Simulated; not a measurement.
# Simulated STM of Ni(511), part 2 of 3

Aim: Tersoff-Hamann images and vacuum spectra of Ni(511).

Plane-wave DFT, PBE, built-in PAW (the session's first sound run).

So far, work function, upper face (eV): step 2 (relaxing the slab) 4.74.

**3. Band densities for the images**

This step: plane-wave DFT, PBE, built-in PAW; Tersoff-Hamann images.

In the Tersoff-Hamann model the current follows the density of the states between the Fermi level and the bias, at the tip's place. That density is a faint tail, so the mesh is dense, empty bands are added and converged tightly, and narrow windows give the spectrum.

Input file input.yaml:

```yaml
crystal:
  lattice:
    - [2.48901587, -1.0e-09, 0.0]
    - [-1.2445079325, 6.4666529205, 0.0]
    - [0.0, 0.0, 23.7742431585]
  atoms:
    - { symbol: Ni, position: [0.555555555, 0.11111111, 0.3575297831], spin: 0.7 }
    - { symbol: Ni, position: [0.74074074, 0.48148148, 0.3860238265], spin: 0.7 }
    - { symbol: Ni, position: [0.925925925, 0.85185185, 0.4145178699], spin: 0.7 }
    - { symbol: Ni, position: [0.1118469553, 0.2236510686, 0.4403812466], spin: 0.7 }
    - { symbol: Ni, position: [0.2973401938, 0.5945404031, 0.4691636987], spin: 0.7 }
    - { symbol: Ni, position: [0.4833163954, 0.9664083153, 0.499447596], spin: 0.7 }
    - { symbol: Ni, position: [0.6657719101, 0.3311650848, 0.5270038431], spin: 0.7 }
    - { symbol: Ni, position: [0.8519473793, 0.7034237239, 0.5544047627], spin: 0.7 }
    - { symbol: Ni, position: [0.0401679577, 0.0798894009, 0.5862642965], spin: 0.7 }
    - { symbol: Ni, position: [0.2244512296, 0.4483230275, 0.6096435674], spin: 0.7 }
    - { symbol: Ni, position: [0.4072570356, 0.8139922921, 0.6357196998], spin: 0.7 }
magnetization:
  spin_polarized: true
kpoints:
  mp_grid: { grid: [24, 10, 1] }
hamiltonian:
  xc: pbe
scf:
  occupations: { method: fermi_dirac, width: 0.05 }
  convergence: { dr2_threshold: 1.0e-09 }
  n_extra_bands: 23
efield:
  axis: 3
  dipole_correction: true
  ramp_position: 0.97
  ramp_width: 0.06
output:
  band_densities:
    - { e_range: [-0.3, 0] }
    - { e_range: [-1.0, 0] }
    - { e_range: [-2.0, 0] }
    - { e_range: [0, 0.3] }
    - { e_range: [0, 1.0] }
    - { e_range: [0, 2.0] }
    - { e_range: [-2.0, -1.8] }
    - { e_range: [-1.8, -1.6] }
    - { e_range: [-1.6, -1.4] }
    - { e_range: [-1.4, -1.2] }
    - { e_range: [-1.2, -1.0] }
    - { e_range: [-1.0, -0.8] }
    - { e_range: [-0.8, -0.6] }
    - { e_range: [-0.6, -0.4] }
    - { e_range: [-0.4, -0.2] }
    - { e_range: [-0.2, 0.0] }
    - { e_range: [0.0, 0.2] }
    - { e_range: [0.2, 0.4] }
    - { e_range: [0.4, 0.6] }
    - { e_range: [0.6, 0.8] }
    - { e_range: [0.8, 1.0] }
    - { e_range: [1.0, 1.2] }
    - { e_range: [1.2, 1.4] }
    - { e_range: [1.4, 1.6] }
    - { e_range: [1.6, 1.8] }
    - { e_range: [1.8, 2.0] }
  band_residual_tolerance: 0.0001
  dos: { projected: true, e_range: [-5, 4] }
  write_potential: true
  write_density: true
  volumetric_format: npy
```

Run with:

```bash
$ dft run input.yaml --threads 8 --pin off --max-ram 12288MiB --backend cpu --events-out ev --progress --plain --runs-dir out
```

Numbers of over 12 decimals in the logs are rounded to 6 here.

What it wrote:

```text
Warning: the band count 122 (scf.n_extra_bands) hosts the net moment |M| = 7.7000 μB (N_el = 198) but caps the reachable moment at 2·n_bands − N_el = 46.0000 μB, below the 124 bands that the automatic rule leaves for it — a moment growing past the seed, or the majority channel's smearing tail, pins there with fewer empty majority states than that count leaves; raise or omit scf.n_extra_bands unless the cap is intended
[...]
Crystal: 11 atoms, lattice volume = 382.661 Å³
Basis set: ecut = 420 eV, 7391 PW (Γ)
Bands: 122, of which v1, the nominal top of the filled ones, is band 99 counted from 1 (98 counted from 0)
Symmetry: 1 space group operations
k-points: 122 of 240 (time reversal used)
[...]
Starting moments: Σ|m| = 7.7 μB on 11 of 11 sites
[...]
SCF iter   1: F=—  HF=-64221.696208 eV  |F-HF|=—  |Δ(HF+E_count)|=         —  Δρ=3.47e-2 (↑2.47e-2 ↓3.47e-2)  dr2=1.11e1  dr2_m=2.45e0  M=9.507 μB ∫|m|=9.978 μB  β_m=1.00  ethr=3.10e-3  p=0.000 e·Å  D=1.87e-7 V/Å  ΔV_dip=-0.00 eV  dr2_dipole=1.10e-2  V_vac-E_F(+/−)=7.05/7.05 eV  ⟨swp⟩=9.8  Hψ=147132  notcnv=0  defer=1304
[...]
SCF iter  19: F=-64232.270533 eV  HF=-64232.270533 eV  |F-HF|=8.37e-10  |Δ(HF+E_count)|=  4.95e-10  Δρ=2.53e-7 (↑7.08e-8 ↓2.53e-7)  dr2=3.15e-10  dr2_m=4.27e-11  M=7.563 μB ∫|m|=8.623 μB  ethr=1.00e-12  p=-0.007 e·Å  D=-3.19e-3 V/Å  ΔV_dip=0.08 eV  dr2_dipole=1.70e-11  V_vac-E_F(+/−)=4.75/4.68 eV  ⟨swp⟩=15.6  Hψ=124047  notcnv=0
SCF 1 converged in 19 iterations: F = -64232.270533 eV  dr2 = 3.15e-10
[...]
NSCF: frozen V_eff on 8 k-points
efield: sawtooth ramp at fractional position 0.9700 (kept from the solve that this one continues, or follows in the run), width 0.0600; the density the first Hamiltonian is built on has a dipole p = -0.007 e·Å; the dipole correction subtracts the counter field D = -3.19e-3 V/Å, which shifts the + side's vacuum level by +0.08 eV against the − side's; the planar-averaged density in the ramp window peaks in size at 5.9e-6 e/Å³
SCF converged after 19 iterations
Magnetization: 7.5630 μB (102.7815 up, 95.2185 down)
Absolute magnetization: 8.6311 μB (∫|ρ↑−ρ↓|, with the PAW one-centre terms)
[...]
Per-site moments (μB) at R_I (Å): [(0.775168, 1.006883), (0.763721, 1.009555), (0.729499, 1.010827), (0.701818, 1.006883), (0.670278, 1.009555), (0.744212, 1.009818), (0.671452, 1.008915), (0.697019, 0.993187), (0.727435, 1.000901), (0.761989, 1.008385), (0.770330, 0.993187)]
Free energy (F): -64232.270533 eV
[...]
Internal energy: -64232.110600 eV  (E = F + TS)
E sigma→0 (E₀):  -64232.190567 eV
Entropy (-TS):   -0.159933 eV (-14.539 meV/atom)
Fermi energy:    2.494914 eV
Dipole field:    D = -0.003181 V/Å  (p = -0.006728 e·Å, saw-weighted, corrected)
Work function:   Φ+ = 4.7514 eV   Φ− = 4.6758 eV
[...]
--- Band table (eV; the first three rows and the last of 244) ---
  k-point 0 ↑: bands = [... 95 lower, 1.6016, 1.7336, 1.7521, 1.8265, 1.8969, 1.8988, 1.9183, 1.9256, ... 19 higher]
  k-point 1 ↑: bands = [... 95 lower, 1.6216, 1.7303, 1.7685, 1.8310, 1.8841, 1.9094, 1.9315, 1.9562, ... 19 higher]
  k-point 2 ↑: bands = [... 95 lower, 1.6498, 1.7226, 1.7671, 1.8047, 1.8389, 1.8557, 1.9003, 1.9349, ... 19 higher]
  k-point 121 ↓: bands = [... 95 lower, 2.7559, 2.8338, 2.9530, 2.9933, 3.3768, 4.0164, 4.1838, 4.5113, ... 19 higher]
--- Band densities, each state counted as filled ---
  window                                       electrons  max residual (eV)  cut levels
  e_range: [-0.3, 0]                 0.662500 + 5.225000             3.5e-6           0
  e_range: [-1, 0]                 12.237500 + 16.312500             3.5e-6           0
  e_range: [-2, 0]                 28.408333 + 30.470833             3.5e-6           0
  e_range: [0, 0.3]                  0.508333 + 5.433333             7.5e-6           0
  e_range: [0, 1]                    1.766667 + 8.516667             4.9e-5           0
  e_range: [0, 2]                   3.508333 + 10.466667             4.9e-5           0
  e_range: [-2, -1.8]                3.162500 + 2.483333             2.4e-6           0
  e_range: [-1.8, -1.6]              2.650000 + 2.666667             2.3e-6           0
  e_range: [-1.6, -1.4]              3.187500 + 3.304167             2.6e-6           0
  e_range: [-1.4, -1.2]              3.333333 + 2.783333             2.6e-6           0
  e_range: [-1.2, -1]                3.837500 + 2.920833             2.6e-6           0
  e_range: [-1, -0.8]                4.300000 + 2.983333             2.6e-6           0
  e_range: [-0.8, -0.6]              4.941667 + 3.254167             2.6e-6           0
  e_range: [-0.6, -0.4]              2.133333 + 3.404167             2.6e-6           0
  e_range: [-0.4, -0.2]              0.416667 + 3.183333             2.6e-6           0
  e_range: [-0.2, 0]                 0.445833 + 3.487500             3.5e-6           0
  e_range: [0, 0.2]                  0.300000 + 3.608333             7.5e-6           0
  e_range: [0.2, 0.4]                0.416667 + 3.104167             7.1e-6           0
  e_range: [0.4, 0.6]                0.341667 + 0.891667             4.5e-5           0
  e_range: [0.6, 0.8]                0.379167 + 0.483333             4.9e-5           0
  e_range: [0.8, 1]                  0.329167 + 0.429167             4.3e-5           0
  e_range: [1, 1.2]                  0.341667 + 0.404167             4.6e-5           0
  e_range: [1.2, 1.4]                0.354167 + 0.441667             4.9e-5           0
  e_range: [1.4, 1.6]                0.300000 + 0.358333             4.7e-5           0
  e_range: [1.6, 1.8]                0.391667 + 0.412500             4.9e-5           0
  e_range: [1.8, 2]                  0.354167 + 0.333333             3.4e-5           0
```

The job ended after 16 min (8 threads of Arm Neoverse N1, shared host; peak memory 10 GiB).

In the SCF lines HF is the Harris–Foulkes energy and dr2 the Hartree energy of the density residual, in eV; the loop may stop once dr2 is under the threshold and the program's other checks hold. Hψ counts applications of the Hamiltonian.

Numbers from this step:

| Property | Result |
| --- | --- |
| energy at zero smearing | -64232.1906 eV |
| total moment | 7.563 μB |
| work function, upper face | 4.751 eV |
| work function, lower face | 4.676 eV |
| dipole along the normal | -0.006728 e·Å |
| decay constant at -0.3 V | 1.185 Å⁻¹ |
| decay constant at -1 V | 1.226 Å⁻¹ |
| decay constant at -2 V | 1.255 Å⁻¹ |
| decay constant at +0.3 V | 1.151 Å⁻¹ |
| decay constant at +1 V | 1.090 Å⁻¹ |
| decay constant at +2 V | 1.016 Å⁻¹ |
| step between the vacuum levels | 0.07565 eV |

Tip height over the top atom over a1 and a2. Constant current at the density 1.817e-05 e/Å^3, sample bias +0.3 V, tip polarisation 0.4 along the up spin.

Ten even steps from '_' (3.05 Å) to '@' (3.74 Å):
```
################%%%%%%##############
%%%%%%%%%%%%%%%%%%%%%%%%%%%%%%%%%%%%
@@@@@@@@@@@@@@@@@@@@@@@@@@@@@@@@@@@@
@@@@@@@@@@@@@@@@@@@@@@@@@@@@@@@@@@@@
@@@@@@@@@@@@@@@@@@@@@@@@@@@@@@@@@@@@
@@@@@@@@@@@@@@@@@@@@@@@@@@@@@@@@@@@@
@@@@@@@@@@@@@@@@@@@@@@@@@@@@@@@@@@@@
%%%%%%%%%%%%%%%%%%%%%%%%%%%%%%%%%%%%
####################################
************************************
++++++++++++++++++++++++++++++++++++
====================================
------------------------------------
::::::::::::::::::................::
....................__________......
____________________________________
____________________________________
____________________________________
....................................
::::::::::::::::::::::::::::::::::::
====================================
++++++++++******************++++++++
####################################
```
Columns: a1 from 0 to 0.944; rows upwards: a2 from 0 to 0.978.

Tip height over the top atom over a1 and a2. Constant current at the density 2.307e-04 e/Å^3, sample bias +2 V.

Values in Å, 12 rows by 16 columns, each cell a mean:
```
3.64 3.64 3.64 3.64 3.64 3.64 3.64 3.64 3.64 3.64 3.64 3.64 3.64 3.64 3.64 3.64
3.72 3.72 3.72 3.72 3.72 3.73 3.73 3.73 3.73 3.73 3.72 3.72 3.72 3.72 3.72 3.72
3.74 3.74 3.74 3.74 3.74 3.74 3.74 3.74 3.74 3.74 3.74 3.74 3.74 3.74 3.73 3.73
3.68 3.69 3.69 3.69 3.69 3.69 3.69 3.69 3.69 3.69 3.69 3.68 3.68 3.68 3.68 3.68
3.58 3.58 3.58 3.58 3.58 3.58 3.58 3.58 3.58 3.58 3.58 3.58 3.58 3.58 3.58 3.58
3.43 3.43 3.44 3.44 3.44 3.44 3.44 3.44 3.43 3.43 3.43 3.43 3.43 3.43 3.43 3.43
3.28 3.28 3.28 3.28 3.28 3.28 3.28 3.28 3.27 3.27 3.27 3.27 3.27 3.27 3.27 3.27
3.14 3.14 3.14 3.14 3.14 3.14 3.14 3.14 3.14 3.13 3.13 3.13 3.13 3.13 3.14 3.14
3.07 3.07 3.07 3.07 3.07 3.07 3.07 3.07 3.07 3.07 3.07 3.07 3.07 3.07 3.07 3.07
3.14 3.14 3.14 3.14 3.14 3.14 3.14 3.14 3.14 3.14 3.14 3.14 3.14 3.14 3.14 3.14
3.33 3.33 3.33 3.33 3.33 3.33 3.33 3.33 3.33 3.33 3.33 3.33 3.33 3.33 3.33 3.33
3.52 3.52 3.52 3.52 3.53 3.53 3.53 3.53 3.53 3.53 3.53 3.53 3.53 3.52 3.52 3.52
```
Columns: a1 from 0 to 0.944; rows upwards: a2 from 0 to 0.978.

Tip height over the top atom over a1 and a2. Constant current at the density 2.376e-04 e/Å^3, sample bias +2 V, tip polarisation 0.4 along the up spin.

Values in Å, 12 rows by 16 columns, each cell a mean:
```
3.63 3.63 3.63 3.64 3.64 3.64 3.64 3.64 3.64 3.64 3.64 3.64 3.64 3.63 3.63 3.63
3.72 3.72 3.72 3.72 3.72 3.72 3.72 3.72 3.72 3.72 3.72 3.72 3.72 3.72 3.72 3.72
3.73 3.74 3.74 3.74 3.74 3.74 3.74 3.74 3.74 3.74 3.74 3.74 3.73 3.73 3.73 3.73
3.69 3.69 3.69 3.69 3.69 3.69 3.69 3.69 3.69 3.69 3.69 3.69 3.68 3.68 3.68 3.68
3.58 3.58 3.58 3.58 3.58 3.58 3.58 3.58 3.58 3.58 3.58 3.58 3.58 3.58 3.58 3.58
3.44 3.44 3.44 3.44 3.44 3.44 3.44 3.44 3.44 3.44 3.44 3.43 3.43 3.43 3.44 3.44
3.28 3.28 3.28 3.28 3.28 3.28 3.28 3.28 3.28 3.28 3.28 3.28 3.28 3.28 3.28 3.28
3.14 3.14 3.14 3.14 3.14 3.14 3.14 3.14 3.14 3.14 3.14 3.14 3.14 3.14 3.14 3.14
3.07 3.08 3.08 3.08 3.07 3.07 3.07 3.07 3.07 3.07 3.07 3.07 3.07 3.07 3.07 3.07
3.14 3.14 3.14 3.14 3.14 3.14 3.14 3.14 3.14 3.14 3.14 3.14 3.14 3.14 3.14 3.14
3.33 3.33 3.33 3.33 3.33 3.33 3.33 3.33 3.33 3.33 3.33 3.33 3.33 3.33 3.33 3.33
3.52 3.52 3.52 3.52 3.52 3.52 3.52 3.52 3.52 3.52 3.52 3.52 3.52 3.52 3.52 3.52
```
Columns: a1 from 0 to 0.944; rows upwards: a2 from 0 to 0.978.

Tip height over the top atom over a1 and a2. Constant current at the density 7.675e-05 e/Å^3, sample bias -2 V, tip polarisation 0.4 along the up spin.

Ten even steps from '0' (3.11 Å) to '9' (3.72 Å):
```
777777777777777777
888888888888888888
999999999999999999
999999999999999999
999999999999999999
999999999999999999
999999999999999999
888888888888888888
888888888888888888
777777777777777777
555666655555555555
444444444444444444
333333333333333333
222222222222222222
111111111111111111
000000000000000000
000000000000000000
000000000000000000
000000000000000000
111111111111111111
333333333333333333
555555555555555555
666666666666666666
```
Columns: a1 from 0 to 0.944; rows upwards: a2 from 0 to 0.978.

Density over a1 and a2. Constant height 3.5 Å over the top atom, sample bias -1 V.

Values in units of 1e-4 e/Å³, 12 rows by 16 columns, each cell a mean:
```
0.7 0.7 0.7 0.7 0.7 0.7 0.7 0.7 0.7 0.7 0.7 0.7 0.7 0.7 0.7 0.7
0.9 0.9 0.9 0.9 0.9 0.9 0.9 0.9 0.9 0.9 0.9 0.9 0.9 0.9 0.9 0.9
1.0 1.0 1.0 1.0 1.0 1.0 1.0 1.0 1.0 1.0 1.0 1.0 1.0 1.0 1.0 1.0
0.9 0.9 0.9 0.9 0.9 0.9 0.9 0.9 0.9 0.9 0.9 0.9 0.9 0.9 0.9 0.9
0.7 0.7 0.7 0.7 0.7 0.7 0.7 0.7 0.7 0.7 0.7 0.7 0.7 0.7 0.7 0.7
0.5 0.5 0.5 0.5 0.5 0.5 0.5 0.5 0.5 0.5 0.5 0.5 0.5 0.5 0.5 0.5
0.4 0.4 0.4 0.4 0.4 0.4 0.4 0.4 0.4 0.4 0.4 0.4 0.4 0.4 0.4 0.4
0.3 0.3 0.3 0.3 0.3 0.3 0.3 0.3 0.3 0.3 0.3 0.3 0.3 0.3 0.3 0.3
0.2 0.2 0.2 0.2 0.2 0.2 0.2 0.2 0.2 0.2 0.2 0.2 0.2 0.2 0.2 0.2
0.2 0.2 0.2 0.2 0.2 0.2 0.2 0.2 0.2 0.2 0.2 0.2 0.2 0.2 0.2 0.2
0.3 0.3 0.3 0.3 0.3 0.3 0.3 0.3 0.3 0.3 0.3 0.3 0.3 0.3 0.3 0.3
0.5 0.5 0.5 0.5 0.5 0.5 0.5 0.5 0.5 0.5 0.5 0.5 0.5 0.5 0.5 0.5
```
Columns: a1 from 0 to 0.944; rows upwards: a2 from 0 to 0.978.

Local density of states 4 A over the top atom against energy, zero at the Fermi level; values in e/(Å³ eV):

| energy (eV) | mean over the cell | over Ni (atom 11) |
| --- | --- | --- |
| -1.90 | 2.7e-6 | 3.8e-6 |
| -1.70 | 2.8e-6 | 3.4e-6 |
| -1.50 | 5.4e-6 | 6.9e-6 |
| -1.30 | 7.0e-6 | 1.0e-5 |
| -1.10 | 1.2e-5 | 2.1e-5 |
| -0.90 | 1.2e-5 | 2.0e-5 |
| -0.70 | 1.4e-5 | 2.2e-5 |
| -0.50 | 1.7e-5 | 3.0e-5 |
| -0.30 | 1.6e-5 | 3.0e-5 |
| -0.10 | 2.2e-5 | 3.8e-5 |
| 0.10 | 1.7e-5 | 3.1e-5 |
| 0.30 | 2.6e-5 | 4.3e-5 |
| 0.50 | 2.9e-5 | 4.6e-5 |
| 0.70 | 3.6e-5 | 5.6e-5 |
| 0.90 | 3.2e-5 | 4.8e-5 |
| 1.10 | 3.5e-5 | 5.6e-5 |
| 1.30 | 4.1e-5 | 6.7e-5 |
| 1.50 | 4.1e-5 | 6.8e-5 |
| 1.70 | 5.8e-5 | 9.6e-5 |
| 1.90 | 1.0e-4 | 1.6e-4 |

The spin polarisation of the vacuum states at 4 A by energy, zero at the Fermi level:

| energy (eV) | mean over the cell | over Ni (atom 11) |
| --- | --- | --- |
| -1.90 | 0.365 | 0.479 |
| -1.70 | 0.107 | 0.334 |
| -1.50 | -0.137 | -0.186 |
| -1.30 | 0.189 | 0.162 |
| -1.10 | 0.504 | 0.605 |
| -0.90 | 0.188 | 0.392 |
| -0.70 | -0.103 | 0.109 |
| -0.50 | -0.533 | -0.516 |
| -0.30 | -0.422 | -0.439 |
| -0.10 | -0.127 | -0.168 |
| 0.10 | -0.219 | -0.306 |
| 0.30 | 0.135 | 0.0833 |
| 0.50 | -0.0357 | -0.0525 |
| 0.70 | -0.118 | -0.114 |
| 0.90 | -0.0191 | -0.0136 |
| 1.10 | -0.0583 | -0.0490 |
| 1.30 | -0.0956 | -0.0812 |
| 1.50 | -0.00371 | 0.00197 |
| 1.70 | -0.0433 | -0.0448 |
| 1.90 | 0.529 | 0.489 |

States from 0 to 1 eV. The planar mean of the window's density by height over the top atom:

| height over the top atom (Å) | planar mean of the window's density (e/Å³) |
| --- | --- |
| 1.50 | 0.00483 |
| 1.75 | 0.00303 |
| 2.00 | 0.00186 |
| 2.25 | 0.00113 |
| 2.50 | 6.8e-4 |
| 2.75 | 4.0e-4 |
| 3.00 | 2.4e-4 |
| 3.25 | 1.4e-4 |
| 3.50 | 8.3e-5 |
| 3.75 | 4.8e-5 |
| 4.00 | 2.8e-5 |
| 4.25 | 1.6e-5 |
| 4.50 | 9.3e-6 |
| 4.75 | 5.4e-6 |
| 5.00 | 3.1e-6 |
| 5.25 | 1.8e-6 |
| 5.50 | 1.0e-6 |
| 5.75 | 5.8e-7 |
| 6.00 | 3.3e-7 |
| 6.25 | 1.9e-7 |
| 6.50 | 1.1e-7 |
| 6.75 | 6.3e-8 |
| 7.00 | 3.5e-8 |

Projected DOS per atom over height of the atomic layer and energy from the Fermi level. Layers: Ni Ni Ni Ni Ni Ni Ni Ni Ni Ni Ni from below.

Ten even steps from '0' (0.09 states/eV) to '9' (4.00 states/eV), each cell a mean:
```
00000000000
00000000000
00000000000
00000000000
00000000000
00000000000
00000000000
00000000000
11111111111
44443434444
65433333455
99878787899
99665555689
77656665677
75654544657
55656565655
33544444433
23344444332
12343334222
11243334211
00112212100
00000100000
```
Columns: height of the atomic layer (Å) from 8.5 to 15.1 (not evenly spaced); rows upwards: energy from the Fermi level (eV) from -4.97 to 3.92.

Spin density in the cb plane at fractional x = 0.483, with atoms of Ni within 0.2 Å of it.

Ten even steps from '0' (0.0 e/Å³) to '9' (1.9 e/Å³), each cell a mean:
```
00000000000000000000199100000000000000000000
00000000000000000000032000000011000000000000
00000000000000000000000000000165100000000000
00000000000000000000000000000165000000000000
00000000000000000000000000000011000000000000
00000000000000000000000000000000000000000000
00000000000000000001100000000000000000000000
00000000000000000001100000000000000000000000
00000000000000000000000000000000000000000000
00000000000000000000000000000000000000000000
00000000000000000000000000000000000000000000
00000000000000000000000210000000000000000000
00000000000000000000000110000000000000000000
00000000000000000000000000000000000000000000
00000000000021000000000000000000000000000000
00000000000284000000000000000000000000000000
00000000000253000000000000000000000000000000
00000000000000000000054100000000000000000000
```
Columns run along c (16.0 Å, from fractional 0.17 to 0.85 of the cell), rows up along b (6.6 Å). Atoms in or near the plane, at fractional coordinates: Ni at (0.36, 0.11), Ni at (0.50, 0.97), Ni at (0.64, 0.81).

Band density in the cb plane at fractional x = 0.483, with atoms of Ni within 0.2 Å of it.

Values in units of 1e-1 Å⁻³, 10 rows by 16 columns, each cell a mean:
```
0.0 0.0 0.0 0.1 0.1 0.0 0.0 2.6 2.3 0.0 0.2 0.5 0.1 0.0 0.0 0.0
0.0 0.0 0.0 0.0 0.0 0.1 0.0 0.1 0.1 0.0 1.5 5.5 0.2 0.0 0.0 0.0
0.0 0.0 0.0 0.0 0.0 0.0 0.1 0.1 0.0 0.1 0.5 1.6 0.1 0.0 0.0 0.0
0.0 0.0 0.0 0.0 0.1 0.1 0.3 1.2 0.1 0.1 0.0 0.1 0.0 0.0 0.0 0.0
0.0 0.0 0.0 0.0 0.2 0.4 0.2 0.6 0.0 0.0 0.4 0.1 0.0 0.0 0.0 0.0
0.0 0.0 0.0 0.0 0.3 0.6 0.0 0.1 0.2 0.1 0.6 0.2 0.0 0.0 0.0 0.0
0.0 0.0 0.0 0.0 0.1 0.1 0.1 0.1 1.4 0.2 0.1 0.1 0.0 0.0 0.0 0.0
0.0 0.0 0.0 0.1 0.4 0.1 0.1 0.1 0.5 0.1 0.0 0.0 0.0 0.0 0.0 0.0
0.0 0.0 0.0 0.3 6.2 0.6 0.0 0.0 0.1 0.0 0.1 0.0 0.0 0.0 0.0 0.0
0.0 0.0 0.0 0.2 2.7 0.4 0.0 1.1 1.1 0.0 0.1 0.0 0.0 0.0 0.0 0.0
```
Columns run along c (16.0 Å, from fractional 0.17 to 0.85 of the cell), rows up along b (6.6 Å). Atoms in or near the plane, at fractional coordinates: Ni at (0.36, 0.11), Ni at (0.50, 0.97), Ni at (0.64, 0.81).

(Part 2 of 3 ends here.)

[Logs are printed without paths, hosts, clocks, repeated set-up lines and the standing remarks that a program may print on its own settings, such as how far it seeks lower states.]

[Hosts, paths, dates, database ids (printed as entryN), source tags and the programs' standing remarks are cut or masked in the printed files.]
